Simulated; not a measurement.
## Dielectric response of CsPbCl3 (001), CsCl faces films

Wanted: ε of perovskite CsPbCl3 (001), CsCl faces by finite fields on slabs, and the band edges against the vacuum where run.

Method: plane-wave DFT, PBE, built-in PAW (set soft_1); PAW set soft_1, in the first sound run; inputs show where later runs differ.

**1. Starting point**

The cell holds 12 atoms: 3 Cs, 7 Cl and 2 Pb. Its edges and angles: a = 5.610 Å, b = 5.610 Å, c = 29.220 Å, α = 90.0°, β = 90.0°, γ = 90.0°. It derives from CsPbCl3 (perovskite CsPbCl3). Vacuum lies along c.

Structure file:

```cif
data_structure
_symmetry_space_group_name_H-M 'P 1'
_symmetry_Int_Tables_number 1
_cell_length_a 5.6100
_cell_length_b 5.6100
_cell_length_c 29.2200
_cell_angle_alpha 90.000
_cell_angle_beta 90.000
_cell_angle_gamma 90.000
_cell_volume 919.61
loop_
_atom_site_label
_atom_site_type_symbol
_atom_site_fract_x
_atom_site_fract_y
_atom_site_fract_z
_atom_site_occupancy
Cs1 Cs 0.00000 0.00000 0.30801 1
Cl2 Cl 0.50000 0.50000 0.30801 1
Pb3 Pb 0.50000 0.50000 0.40400 1
Cl4 Cl 0.00000 0.50000 0.40400 1
Cl5 Cl 0.50000 0.00000 0.40400 1
Cs6 Cs 0.00000 0.00000 0.50000 1
Cl7 Cl 0.50000 0.50000 0.50000 1
Pb8 Pb 0.50000 0.50000 0.59600 1
Cl9 Cl 0.00000 0.50000 0.59600 1
Cl10 Cl 0.50000 0.00000 0.59600 1
Cs11 Cs 0.00000 0.00000 0.69199 1
Cl12 Cl 0.50000 0.50000 0.69199 1
```

**2. Relaxing the slab, 12 atoms, units 2**

The structure is relaxed first, because levels and dipoles at a surface follow the positions of the outer atoms.

The input, input.yaml:

```yaml
crystal:
  lattice:
    - [5.61, 0.0, 0.0]
    - [0.0, 5.61, 0.0]
    - [0.0, 0.0, 29.22]
  atoms:
    - { symbol: Cs, position: [0.0, 0.0, 0.3080082136] }
    - { symbol: Cl, position: [0.5, 0.5, 0.3080082136] }
    - { symbol: Pb, position: [0.5, 0.5, 0.4040041068] }
    - { symbol: Cl, position: [0.0, 0.5, 0.4040041068] }
    - { symbol: Cl, position: [0.5, 0.0, 0.4040041068] }
    - { symbol: Cs, position: [0.0, 0.0, 0.5] }
    - { symbol: Cl, position: [0.5, 0.5, 0.5] }
    - { symbol: Pb, position: [0.5, 0.5, 0.5959958932] }
    - { symbol: Cl, position: [0.0, 0.5, 0.5959958932] }
    - { symbol: Cl, position: [0.5, 0.0, 0.5959958932] }
    - { symbol: Cs, position: [0.0, 0.0, 0.6919917864] }
    - { symbol: Cl, position: [0.5, 0.5, 0.6919917864] }
kpoints:
  mp_grid: { grid: [6, 6, 1] }
hamiltonian:
  xc: pbe
  pseudopotentials: { kind: paw, paw: { folder: soft_1 } }
scf:
  occupations: { method: fixed }
  convergence: { dr2_threshold: 1.0e-09 }
efield:
  axis: 3
  dipole_correction: true
  ramp_position: 0.97
  ramp_width: 0.06
relax:
  f_tol: 0.003
  max_steps: 100
output:
  eigenvalues: true
  write_potential: true
  write_density: true
  volumetric_format: npy
```

Started as:

```console
$ dft run input.yaml --threads 4 --pin off --max-ram 8192MiB --backend cpu --events-out ev --progress --plain --runs-dir out
```

Numbers of over 12 decimals in the logs are rounded to 6 here.

The log of the run:

```text
Engine: dft, aarch64-unknown-linux-gnu
Pseudopotentials: kind: paw
Pseudopotential: Cs, paw, valence charge 9, recommended cutoff 420 eV (normal), soft_1/Cs.paw
Pseudopotential: Cl, paw, valence charge 7, recommended cutoff 420 eV (normal), soft_1/Cl.paw
Pseudopotential: Pb, paw, valence charge 14, recommended cutoff 420 eV (normal), soft_1/Pb.paw
Functional definition: PBE
  parameter kappa = 0.804
  parameter beta = 0.066725
  exchange = pbe_x(kappa = kappa, mu = beta*pi^2/3)
  correlation = pbe_c(beta = beta)
Crystal: 12 atoms, lattice volume = 919.615 Å³
Basis set: ecut = 420 eV, 18005 PW (Γ), exchange–correlation on 80×80×400 points (8 copies of the dense FFT grid, shifted against one another)
Bands: 64, of which v1, the nominal top of the filled ones, is band 52 counted from 1 (51 counted from 0)
Symmetry: 8 space group operations
k-points: 10 of 36
Non-local potential: Cs, projectors of the file, l = 0: 3, l = 1: 2, l = 2: 2, l = 3: 2
Non-local potential: Cl, projectors of the file, l = 0: 2, l = 1: 2, l = 2: 1
Non-local potential: Pb, projectors of the file, l = 0: 2, l = 1: 2, l = 2: 2, l = 3: 1
PAW form: soft (Blöchl's): semilocal exchange-correlation on the pseudo side does not see the compensation charge
PAW one-centre angular grid: Cs, 194 points (default); XC on 64 Gauss nodes
PAW one-centre angular grid: Cl, 110 points (default); XC on 64 Gauss nodes
PAW one-centre angular grid: Pb, 590 points (default); XC on 64 Gauss nodes
Initial density: superposition of atomic densities (neutral atoms: chi_scale 0, normalization atom)
Initial wavefunctions: pseudopotential atomic-orbital guess
Functional: x = pbe(κ = 0.804, μ = 0.219515), c = pbe(β = 0.066725)
SCF iter   1: F=—  HF=-48408.395600 eV  |F-HF|=—  |Δ(HF+E_count)|=         —  Δρ=1.84e-2  dr2=7.99e0  ethr=3.10e-3  p=0.000 e·Å  D=1.20e-14 V/Å  ΔV_dip=-0.00 eV  dr2_dipole=4.74e-11  V_vac-E_F(+/−)=6.46/6.46 eV  ⟨swp⟩=5.3  Hψ=2440  notcnv=0  defer=88
efield: sawtooth ramp at fractional position 0.9700 (set: `efield.ramp_position`, or a place that a band, a saddle search or an elastic batch's reference lends), width 0.0600; the density the first Hamiltonian is built on has a dipole p = 0.000 e·Å; the dipole correction subtracts the counter field D = 1.20e-14 V/Å, which shifts the + side's vacuum level by -0.00 eV against the − side's; the planar-averaged density in the ramp window peaks in size at 9.9e-8 e/Å³
preconditioner: auto → Resta (q_TF=auto, 1.897 Å⁻¹)  ε∞=1.9  [insulator: Δε(μ)=2.832 eV  Ē_g=13.057 eV  n_scr=112 (ndim 8)  ℏωp=12.1 eV  f_vac=0.479  ε∞_Penn≈1.9  vacuum switching on, ρ_ref=1.2e-2 e/Å³]
SCF iter   2: F=—  HF=-48405.668041 eV  |F-HF|=—  |Δ(HF+E_count)|=    2.73e0  Δρ=6.43e-3  dr2=5.90e-1  ethr=3.10e-3  p=0.000 e·Å  D=4.14e-6 V/Å  ΔV_dip=-0.00 eV  dr2_dipole=6.64e-10  V_vac-E_F(+/−)=4.66/4.66 eV  ⟨swp⟩=3.0  Hψ=1242  notcnv=0  defer=85
density mixer auto → msr1: gapped (density of states about μ 0.00 of a free-electron gas's, 112 screened modes)
SCF iter   3: F=—  HF=-48405.561730 eV  |F-HF|=—  |Δ(HF+E_count)|=   1.06e-1  Δρ=3.03e-3  dr2=1.01e-1  ethr=5.67e-4  p=-0.000 e·Å  D=-2.06e-6 V/Å  ΔV_dip=0.00 eV  dr2_dipole=2.37e-10  V_vac-E_F(+/−)=3.85/3.85 eV  ⟨swp⟩=3.5  Hψ=992  notcnv=0  defer=100
SCF iter   4: F=—  HF=-48405.563983 eV  |F-HF|=—  |Δ(HF+E_count)|=   2.25e-3  Δρ=5.07e-4  dr2=5.97e-3  ethr=9.74e-5  p=0.000 e·Å  D=6.17e-6 V/Å  ΔV_dip=-0.00 eV  dr2_dipole=1.42e-9  V_vac-E_F(+/−)=3.52/3.52 eV  ⟨swp⟩=3.4  Hψ=951  notcnv=0  defer=100
SCF iter   5: F=—  HF=-48405.563386 eV  |F-HF|=—  |Δ(HF+E_count)|=   5.97e-4  Δρ=2.01e-4  dr2=6.27e-4  ethr=5.74e-6  p=-0.000 e·Å  D=-9.65e-7 V/Å  ΔV_dip=0.00 eV  dr2_dipole=5.50e-11  V_vac-E_F(+/−)=3.45/3.45 eV  ⟨swp⟩=3.7  Hψ=1418  notcnv=0  defer=100
SCF iter   6: F=—  HF=-48405.563494 eV  |F-HF|=—  |Δ(HF+E_count)|=   1.07e-4  Δρ=5.52e-5  dr2=3.23e-5  ethr=6.03e-7  p=-0.000 e·Å  D=-3.16e-7 V/Å  ΔV_dip=0.00 eV  dr2_dipole=1.60e-12  V_vac-E_F(+/−)=3.46/3.46 eV  ⟨swp⟩=3.1  Hψ=891  notcnv=0  defer=100
SCF iter   7: F=—  HF=-48405.563513 eV  |F-HF|=—  |Δ(HF+E_count)|=   1.94e-5  Δρ=1.14e-5  dr2=9.93e-7  ethr=3.11e-8  p=-0.000 e·Å  D=-7.20e-8 V/Å  ΔV_dip=0.00 eV  dr2_dipole=9.56e-14  V_vac-E_F(+/−)=3.46/3.46 eV  ⟨swp⟩=2.1  Hψ=926  notcnv=0  defer=99
SCF iter   8: F=—  HF=-48405.563182 eV  |F-HF|=—  |Δ(HF+E_count)|=   3.31e-4  Δρ=2.75e-6  dr2=7.49e-8  ethr=9.55e-10  p=-0.000 e·Å  D=-1.28e-7 V/Å  ΔV_dip=0.00 eV  dr2_dipole=2.01e-13  V_vac-E_F(+/−)=3.46/3.46 eV  ⟨swp⟩=2.0  Hψ=975  notcnv=0  defer=94
SCF iter   9: F=—  HF=-48405.563182 eV  |F-HF|=—  |Δ(HF+E_count)|=   9.01e-8  Δρ=7.54e-7  dr2=7.08e-9  ethr=7.21e-11  p=0.000 e·Å  D=3.68e-9 V/Å  ΔV_dip=-0.00 eV  dr2_dipole=2.02e-13  V_vac-E_F(+/−)=3.46/3.46 eV  ⟨swp⟩=2.1  Hψ=970  notcnv=0  defer=94
SCF iter  10: F=-48405.563182 eV  HF=-48405.563182 eV  |F-HF|=1.16e-10  |Δ(HF+E_count)|=   4.41e-9  Δρ=2.13e-7  dr2=4.64e-10  ethr=1.00e-12  p=-0.000 e·Å  D=-1.08e-7 V/Å  ΔV_dip=0.00 eV  dr2_dipole=4.62e-13  V_vac-E_F(+/−)=3.46/3.46 eV  ⟨swp⟩=27.4  Hψ=6348  notcnv=0
SCF 1 converged in 10 iterations: F = -48405.563182 eV  dr2 = 4.64e-10
  greatest PAW one-centre occupation: 0.983 electrons in one spin orbital (limit 2), on the Pb atom at site 2 (counted from 0), in its partial waves of l = 2
relax step   1: F+E_penalty+E_count = -48405.56318177 eV  Δ(F+E_penalty+E_count) = +0.000e0 eV  max|allowed force component| = 5.375e-1 eV/Å  Δτ_max = 0.0000 Å  (10 SCF iters, accepted)
Initial density: handed on by an earlier stage of this run
Initial wavefunctions: those handed on with the density
iter 1 solved again at ethr=1.53e-4 eV; its pass at ethr=3.10e-3 eV (dr2=1.59e-1 eV) is discarded
SCF iter   1: F=—  HF=-48405.794101 eV  |F-HF|=—  |Δ(HF+E_count)|=         —  Δρ=2.11e-3  dr2=1.55e-1  ethr=1.53e-4  p=-0.000 e·Å  D=-1.08e-7 V/Å  ΔV_dip=0.00 eV  dr2_dipole=1.07e-12  V_vac-E_F(+/−)=3.64/3.64 eV  ⟨swp⟩=1.4  Hψ=2129  notcnv=0  defer=96
efield: sawtooth ramp at fractional position 0.9700 (set: `efield.ramp_position`, or a place that a band, a saddle search or an elastic batch's reference lends), width 0.0600; the density the first Hamiltonian is built on has a dipole p = -0.000 e·Å; the dipole correction subtracts the counter field D = -1.08e-7 V/Å, which shifts the + side's vacuum level by +0.00 eV against the − side's; the planar-averaged density in the ramp window peaks in size at 2.9e-7 e/Å³
[...]
SCF iter   9: F=-48405.800487 eV  HF=-48405.800487 eV  |F-HF|=1.67e-10  |Δ(HF+E_count)|=   3.11e-9  Δρ=1.13e-7  dr2=1.36e-10  ethr=1.00e-12  p=-0.000 e·Å  D=-8.39e-8 V/Å  ΔV_dip=0.00 eV  dr2_dipole=3.24e-13  V_vac-E_F(+/−)=4.67/4.67 eV  ⟨swp⟩=21.8  Hψ=5267  notcnv=0
SCF 3 converged in 9 iterations: F = -48405.800487 eV  dr2 = 1.36e-10
relax step   3: F+E_penalty+E_count = -48405.80048718 eV  Δ(F+E_penalty+E_count) = -4.497e-2 eV  max|allowed force component| = 1.343e-1 eV/Å  Δτ_max = 0.1487 Å  (9 SCF iters, accepted)
[...]
relax step   4: F+E_penalty+E_count = -48405.80956760 eV  Δ(F+E_penalty+E_count) = -9.080e-3 eV  max|allowed force component| = 1.041e-1 eV/Å  Δτ_max = 0.0465 Å  (8 SCF iters, accepted)
[...]
relax step   5: F+E_penalty+E_count = -48405.81365855 eV  Δ(F+E_penalty+E_count) = -4.091e-3 eV  max|allowed force component| = 1.126e-2 eV/Å  Δτ_max = 0.0338 Å  (10 SCF iters, accepted)
[...]
relax step   6: F+E_penalty+E_count = -48405.81383047 eV  Δ(F+E_penalty+E_count) = -1.719e-4 eV  max|allowed force component| = 2.734e-3 eV/Å  Δτ_max = 0.0129 Å  (7 SCF iters, accepted)
SCF iter   1: F=—  HF=-48405.814185 eV  |F-HF|=—  |Δ(HF+E_count)|=         —  Δρ=4.18e-5  dr2=3.97e-5  ethr=2.11e-7  p=0.000 e·Å  D=6.73e-8 V/Å  ΔV_dip=-0.00 eV  dr2_dipole=1.10e-12  V_vac-E_F(+/−)=4.63/4.63 eV  ⟨swp⟩=2.8  Hψ=1326  notcnv=0  defer=100
efield: sawtooth ramp at fractional position 0.9700 (set: `efield.ramp_position`, or a place that a band, a saddle search or an elastic batch's reference lends), width 0.0600; the density the first Hamiltonian is built on has a dipole p = 0.000 e·Å; the dipole correction subtracts the counter field D = 6.73e-8 V/Å, which shifts the + side's vacuum level by -0.00 eV against the − side's; the planar-averaged density in the ramp window peaks in size at 2.9e-7 e/Å³
preconditioner: auto → Resta (q_TF=auto, 1.897 Å⁻¹)  ε∞=1.9  [insulator: Δε(μ)=2.417 eV  Ē_g=12.636 eV  n_scr=112 (ndim 8)  ℏωp=12.1 eV  f_vac=0.518  ε∞_Penn≈1.9  vacuum switching on, ρ_ref=1.2e-2 e/Å³]
SCF iter   2: F=—  HF=-48405.814184 eV  |F-HF|=—  |Δ(HF+E_count)|=   6.69e-7  Δρ=2.15e-5  dr2=4.42e-6  ethr=3.82e-8  p=-0.000 e·Å  D=-1.21e-7 V/Å  ΔV_dip=0.00 eV  dr2_dipole=2.08e-14  V_vac-E_F(+/−)=4.63/4.63 eV  ⟨swp⟩=2.0  Hψ=928  notcnv=0  defer=84  κ⁻¹=1.0e0(r=1)
density mixer auto → broyden: gapped, where msr1 would fit the directions that read negative (density of states about μ 0.00 of a free-electron gas's, 112 screened modes)
SCF iter   3: F=—  HF=-48405.813842 eV  |F-HF|=—  |Δ(HF+E_count)|=   3.43e-4  Δρ=1.02e-5  dr2=1.10e-6  ethr=4.25e-9  p=-0.000 e·Å  D=-9.39e-8 V/Å  ΔV_dip=0.00 eV  dr2_dipole=1.27e-14  V_vac-E_F(+/−)=4.63/4.63 eV  ⟨swp⟩=2.0  Hψ=1024  notcnv=0  defer=59  κ⁻¹=7.8e-2(r=2)
SCF iter   4: F=—  HF=-48405.813842 eV  |F-HF|=—  |Δ(HF+E_count)|=   2.81e-7  Δρ=2.58e-6  dr2=6.20e-8  ethr=1.06e-9  p=-0.000 e·Å  D=-1.15e-7 V/Å  ΔV_dip=0.00 eV  dr2_dipole=2.58e-16  V_vac-E_F(+/−)=4.63/4.63 eV  ⟨swp⟩=2.0  Hψ=767  notcnv=0  defer=59  κ⁻¹=7.9e-3(r=3)
SCF iter   5: F=—  HF=-48405.813842 eV  |F-HF|=—  |Δ(HF+E_count)|=   4.32e-8  Δρ=8.95e-7  dr2=4.81e-9  ethr=5.96e-11  p=-0.000 e·Å  D=-1.20e-7 V/Å  ΔV_dip=0.00 eV  dr2_dipole=8.30e-15  V_vac-E_F(+/−)=4.63/4.63 eV  ⟨swp⟩=2.0  Hψ=841  notcnv=0  defer=61  κ⁻¹=2.3e-4(r=4)
SCF iter   6: F=-48405.813842 eV  HF=-48405.813842 eV  |F-HF|=4.73e-10  |Δ(HF+E_count)|=   4.55e-9  Δρ=2.62e-7  dr2=3.32e-10  ethr=1.00e-12  p=-0.000 e·Å  D=-1.45e-7 V/Å  ΔV_dip=0.00 eV  dr2_dipole=1.85e-13  V_vac-E_F(+/−)=4.63/4.63 eV  ⟨swp⟩=15.1  Hψ=4528  notcnv=0
SCF 7 converged in 6 iterations: F = -48405.813842 eV  dr2 = 3.32e-10
relax step   7: F+E_penalty+E_count = -48405.81384207 eV  Δ(F+E_penalty+E_count) = -1.160e-5 eV  max|allowed force component| = 9.712e-4 eV/Å  Δτ_max = 0.0032 Å  (6 SCF iters, accepted)
WARN: The output density's exchange-correlation potential varies sharply where the density is thin. Do not read a vacuum level from v_tot or v_xc, or from such a field of the output density. On a cell that repeats whose density bears no net charge and no dipole along the vacuum's axis use v_es (v_loc + v_h of the components); under efield.dipole_correction with no amplitude use v_es + v_field, which holds any externa [...]
SCF converged after 6 iterations
Stability not checked: this state was not tested for a lower state beside it, because the mixer in use, unlike msr1, does not test its closes by its own steps (another_mixer; see scf.mixing.algorithm and scf.lower_state_search)
Free energy (F): -48405.813842 eV
Harris-Foulkes:  -48405.813842 eV  (|F-HF|=4.73e-10)
Internal energy: -48405.813842 eV  (E = F + TS)
E sigma→0 (E₀):  -48405.813842 eV
Fermi energy:    -0.688592 eV
Dipole field:    D = 0.000000 V/Å  (p = 0.000001 e·Å, saw-weighted, corrected)
Work function:   Φ+ = 4.6312 eV   Φ− = 4.6312 eV
Levels:          The Fermi level and band energies are counted from a zero that moves with the ramp; work functions are not
--- Per-component energies (eV) ---
  E_band       = -995.752715
  E_kinetic    = 2083.752141
  E_local      = -51886.845978  (includes V_loc(G=0)·N_el)
  E_nonlocal   = 897.152151
  E_hartree    = 24994.218789
  E_xc         = -1707.956566
  E_vxc        = -1510.047299  (∫ρ·V_xc dr)
  E_paw        = -40573.739555  (= ΣΔE_a)
  E_vpaw       = -568.202495  (= ΣTr[D̂ρ^β])
  E_aug_tail   = 0.000727  (compensation charges beyond the density's cutoff)
  E_efield     = 0.000000  (sawtooth field / dipole correction)
  E_vefield    = 0.000000  (∫n·V_field dr)
  E_ewald      = 17787.604449
  E_smearing   = -0.000000  (= −TS)
  E_closure    = -0.000000  (closes the sum)
  Σ components = -48405.813842   (vs F -48405.813842, Δ=0.00e0)
--- Forces (eV/Å), atoms counted from 1 ---
  atom   1  Cs     0.00000000     0.00000000     0.00025129
  atom   2  Cl     0.00000000     0.00000000    -0.00097117
  atom   3  Pb    -0.00000000     0.00000000     0.00036421
  atom   4  Cl    -0.00000000     0.00000000    -0.00022580
  atom   5  Cl     0.00000000     0.00000000    -0.00022580
  atom   6  Cs    -0.00000000     0.00000000     0.00000046
  atom   7  Cl     0.00000000     0.00000000    -0.00000105
  atom   8  Pb     0.00000000     0.00000000    -0.00036161
  atom   9  Cl     0.00000000     0.00000000     0.00022522
  atom  10  Cl     0.00000000     0.00000000     0.00022522
  atom  11  Cs     0.00000000     0.00000000    -0.00025059
  atom  12  Cl    -0.00000000     0.00000000     0.00096959
  max |Σ_I F_I| component: 3.55e-8 eV/Å
--- Band table (eV; the first three rows and the last of 10) ---
  k-point 0: bands = [... 48 lower, -2.4534, -2.4460, -2.4460, -2.0302, 2.6747, 2.8047, 3.2014, 3.8133, ... 8 higher]
  k-point 1: bands = [... 48 lower, -2.4642, -2.4579, -2.4047, -1.9748, 2.8166, 2.9696, 3.2359, 3.8700, ... 8 higher]
  k-point 2: bands = [... 48 lower, -2.4844, -2.4423, -2.2418, -1.7331, 2.8719, 3.1171, 3.2368, 3.3842, ... 8 higher]
  k-point 9: bands = [... 48 lower, -2.3868, -2.3868, -1.0487, -0.6886, 1.7279, 1.7279, 1.9343, 1.9343, ... 8 higher]
--- Relaxed structure (7 steps of the walk, 7 accepted, 0 SCFs on fresh bases) ---
  F+E_penalty+E_count = -48405.81384207 eV   max|allowed force component| = 9.712e-4 eV/Å
  atoms:
    - { symbol: Cs, position: [0, 0.0, 0.318071] }
    - { symbol: Cl, position: [0.500000, 0.500000, 0.301844] }
    - { symbol: Pb, position: [0.500000, 0.500000, 0.398310] }
    - { symbol: Cl, position: [0, 0.500000, 0.400580] }
    - { symbol: Cl, position: [0.500000, 0.0, 0.400580] }
    - { symbol: Cs, position: [0, 0.0, 0.500000] }
    - { symbol: Cl, position: [0.500000, 0.500000, 0.500000] }
    - { symbol: Pb, position: [0.500000, 0.500000, 0.601690] }
    - { symbol: Cl, position: [0, 0.500000, 0.599420] }
    - { symbol: Cl, position: [0.500000, 0.0, 0.599420] }
    - { symbol: Cs, position: [0, 0.0, 0.681929] }
    - { symbol: Cl, position: [0.500000, 0.500000, 0.698156] }
```

Elapsed: 1.7 min, on 4 threads of Arm Neoverse V2, shared host; peak memory 1.8 GiB; 6.8 min of CPU time.

Step by step:

| step | energy less that of the first step (eV) | largest force component (eV/Å) |
| --- | --- | --- |
| 1 | 0.0000 | 0.5375 |
| 2 | -0.1923 | 0.2070 |
| 3 | -0.2373 | 0.1343 |
| 4 | -0.2464 | 0.1041 |
| 5 | -0.2505 | 0.0113 |
| 6 | -0.2506 | 0.0027 |
| 7 | -0.2507 | 0.0010 |

Forces are held to the 8 operations that the run works with; a distortion that breaks them can't arise in this run.

The atoms that moved most (Å):

| atom | dx | dy | dz | length |
| --- | --- | --- | --- | --- |
| Cs11 | 0.000 | 0.000 | -0.294 | 0.294 |
| Cs1 | 0.000 | 0.000 | 0.294 | 0.294 |
| Cl12 | 0.000 | 0.000 | 0.180 | 0.180 |
| Cl2 | 0.000 | 0.000 | -0.180 | 0.180 |
| Pb3 | 0.000 | 0.000 | -0.166 | 0.166 |
| Pb8 | 0.000 | 0.000 | 0.166 | 0.166 |
| Cl9 | 0.000 | 0.000 | 0.100 | 0.100 |
| Cl10 | 0.000 | 0.000 | 0.100 | 0.100 |

This step gave:

| Item | Value |
| --- | --- |
| gap on the k-mesh | 2.417 eV |
| dipole along the normal | 6.33e-7 e·Å |
| ionisation energy, upper face | 4.631 eV |
| electron affinity, upper face | 2.215 eV |

Running mean over 5.61 Å of the planar mean; the ramp of the sawtooth is left out. Electron's electrostatic potential energy less the highest filled level against z:

| z (Å) | electron's electrostatic potential energy less the highest filled level (eV) |
| --- | --- |
| 3.5 | 4.63 |
| 4.0 | 4.63 |
| 4.5 | 4.62 |
| 5.0 | 4.58 |
| 5.5 | 4.41 |
| 6.0 | 3.91 |
| 6.5 | 3.28 |
| 7.0 | 2.81 |
| 7.5 | 2.52 |
| 8.0 | 2.28 |
| 8.5 | 1.65 |
| 9.0 | 0.636 |
| 9.5 | -0.231 |
| 10.0 | -0.532 |
| 10.5 | -0.601 |
| 11.0 | -0.644 |
| 11.5 | -0.678 |
| 12.0 | -0.706 |
| 12.5 | -0.717 |
| 13.0 | -0.613 |
| 13.5 | -0.476 |
| 14.0 | -0.190 |
| 14.5 | 0.0228 |
| 15.0 | -0.0609 |
| 15.5 | -0.381 |
| 16.0 | -0.556 |
| 16.5 | -0.686 |
| 17.0 | -0.718 |
| 17.5 | -0.690 |
| 18.0 | -0.660 |
| 18.5 | -0.619 |
| 19.0 | -0.572 |
| 19.5 | -0.421 |
| 20.0 | 0.202 |
| 20.5 | 1.22 |
| 21.0 | 2.07 |
| 21.5 | 2.42 |
| 22.0 | 2.66 |
| 22.5 | 3.04 |
| 23.0 | 3.63 |
| 23.5 | 4.22 |
| 24.0 | 4.54 |
| 24.5 | 4.61 |
| 25.0 | 4.63 |
| 25.5 | 4.63 |
| 26.0 | 4.63 |

The relaxation took 7 steps and lowered the energy by 0.25 eV; the largest force on the free atoms ends at 9.7e-4 eV/Å.

The gap is 2.42 eV, with the valence edge 4.63 eV and the conduction edge 2.21 eV under the upper vacuum level.

[end of part 1 of 5]

[Logs are printed without paths, hosts, clocks, repeated set-up lines and the standing remarks that a program may print on its own settings, such as how far it seeks lower states.]

[Hosts, paths, dates, database ids (printed as entryN), source tags and the programs' standing remarks are cut or masked in the printed files.]

[Maps of the electrostatic potential energy from the program leave out the sawtooth potential of an applied field or a dipole correction, so their vacuum need not be flat; planar profiles and work functions include it.]
